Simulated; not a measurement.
# CH3 on Si(111): dipole against coverage (PBE, PAW set soft_1)

Does each added CH3 group shift the ionisation potential of Si(111) by the same amount?

All values are computed: unnamed code, PBE, plane waves, PAW set soft_1, scalar-relativistic unless marked; slabs or sheets with vacuum, the vacuum level from the planar mean of the electrostatic potential.

| groups in the 2×2 cell | upper less lower face (eV) | dipole a group, less that of H (D) |
| --- | --- | --- |
| 1 | -0.25 | +0.34 |
| 2 | -0.49 | +0.33 |
| 3 | -0.66 | +0.30 |
| 4 | -0.82 | +0.28 |

If dipoles simply added, 4 groups would give 4/1 × -0.25 = -1.00 eV; the run gives -0.82 eV, 82 % of that. Parallel dipoles sit in each other's field, which opposes them, so each shrinks as the layer fills.

Dipoles by ΔΦ = −μ/(ε₀A), with μ the dipole of one cell along the outward normal; in working units μ (D) = −ΔΦ (eV) × A (Å²) / 37.7.

Wall times in the study that this comes from, which may hold more runs than are used here (PBE, k-mesh 3×3×1, cutoff 420 eV), on shared hosts:

| run | formula | atoms | hardware | wall time |
| --- | --- | --- | --- | --- |
| relaxation of atoms | Si24H10C | 35 | 4 threads of Intel Xeon at 2.70GHz | 1.9 min |
| SCF, states at listed k-points and DOS | Si24H10C | 35 | 4 threads of Intel Xeon at 2.70GHz | 3.5 min |
| relaxation of atoms | Si12H6C | 38 | 4 threads of Arm Neoverse V2 | 72 s |
| SCF, states at listed k-points and DOS | Si12H6C | 38 | 4 threads of Arm Neoverse V2 | 4 min |
| relaxation of atoms | Si24H14C3 | 41 | 4 threads of Intel Xeon at 2.50GHz (Skylake/Cascade Lake) | 2.8 min |
| SCF, states at listed k-points and DOS | Si24H14C3 | 41 | 4 threads of Intel Xeon at 2.50GHz (Skylake/Cascade Lake) | 6.9 min |
| relaxation of atoms | Si6H4C | 44 | 4 threads of Arm Neoverse V2 | 70 s |
| SCF, states at listed k-points and DOS | Si6H4C | 44 | 4 threads of Arm Neoverse V2 | 4.6 min |
